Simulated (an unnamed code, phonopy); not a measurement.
## ReS (hypothetical): optical frequency at Gamma without the LO-TO term against V/V0, fitted and tested on a withheld row

System: ReS (hypothetical), 1 Re and 1 S in the cell, space group F-43m. Cell as run: a = 3.665, b = 3.665, c = 3.665 Å, angles 60.0, 60.0, 60.0°, 2 atoms. From the study “Grüneisen parameters and expansion of ReS (hypothetical, F-43m)”.

Method: DFT PBEsol, scalar-relativistic, plane waves, PAW (unnamed code). Settings shared by all rows: cutoff 420 eV. Imaginary modes appear at V/V0 = 0.97, 0.985, 1, 1.015, 1.03 and 1.05, so too few stable volumes remain for a free-energy fit. In a metal soft modes also hang on the k-mesh and the smearing, which were not converged here. The cell has an odd number of electrons and the run has no spin polarisation, so it is forced to be a metal; the real compound may order or distort.

Results; the value marked ? is withheld:

```tsv
V/V0	optical frequency at Gamma without the LO-TO term (cm⁻¹)
0.97	443.42
0.985	432.99
1	422.80
1.015	?
1.03	403.15
1.05	390.54
```

Q: Fit the rows given and predict the optical frequency at Gamma without the LO-TO term at V/V0 = 1.015.

**Law.** A mode with a constant Grüneisen parameter γ obeys ln ω = const − γ ln V, a straight line in u = ln(V/1.015). In symbols, ln ω = c0 + c1 u, with optical frequency at Gamma without the LO-TO term in cm⁻¹.

**Fit.** Least squares on 5 rows: the means are -0.0083334 for u and 6.03578 for ln ω; the sums about the means are Sxx = 0.00419557 and Sxy = -0.00672606. So c1 = Sxy/Sxx = -1.6031 and c0 = 6.03578 − c1 × (-0.0083334) = 6.02242.

```tsv
V/V0	u	ln ω	computed	fit	computed − fit
0.97	-0.045348	6.0945	443.42	443.686	-0.266
0.985	-0.030002	6.0707	432.99	432.904	0.086
1	-0.014889	6.0469	422.80	422.542	0.258
1.03	0.01467	5.9993	403.15	402.986	0.164
1.05	0.033902	5.9675	390.54	390.751	-0.211
```

The slope gives γ = −c1 = 1.6: the frequency falls as the cell expands.

**Prediction.** At V/V0 = 1.015, u = 0, the fit gives ln ω = 6.0224, so the law predicts 412.576 cm⁻¹. The computed value is 412.86 cm⁻¹, 0.284 above the prediction (0.1 % of it). The row lies between fitted rows, so this is an interpolation.

Wall times in the study that this comes from, which may hold more runs than are used here (unnamed code, PBEsol, ReS, 2 atoms, cutoff 420 eV), all on 4 threads of Arm Neoverse V1, shared host:

| run | k-mesh | q-mesh | runs | wall time |
| --- | --- | --- | --- | --- |
| SCF | 6×6×6 | – | 1 | 0.97 s |
| cell relaxation | 6×6×6 | – | 1 | 2.8 s |
| cell relaxation | 14×14×14 | – | 1 | 4.8 s |
| cell relaxation | 16×16×16 | – | 1 | 6.5 s |
| DFPT phonons | 16×16×16 | 4×4×4 | 6 | 7.1 to 7.9 min each |
| SCF | 16×16×16 | – | 5 | 1.5 to 1.9 s each |

[Logs are printed without paths, hosts, clocks, repeated set-up lines and the standing remarks that a program may print on its own settings, such as how far it seeks lower states.]

[Hosts, paths, dates, database ids (printed as entryN), source tags and the programs' standing remarks are cut or masked in the printed files.]

[A step with changed settings may run another functional than the one named; its input shows which.]
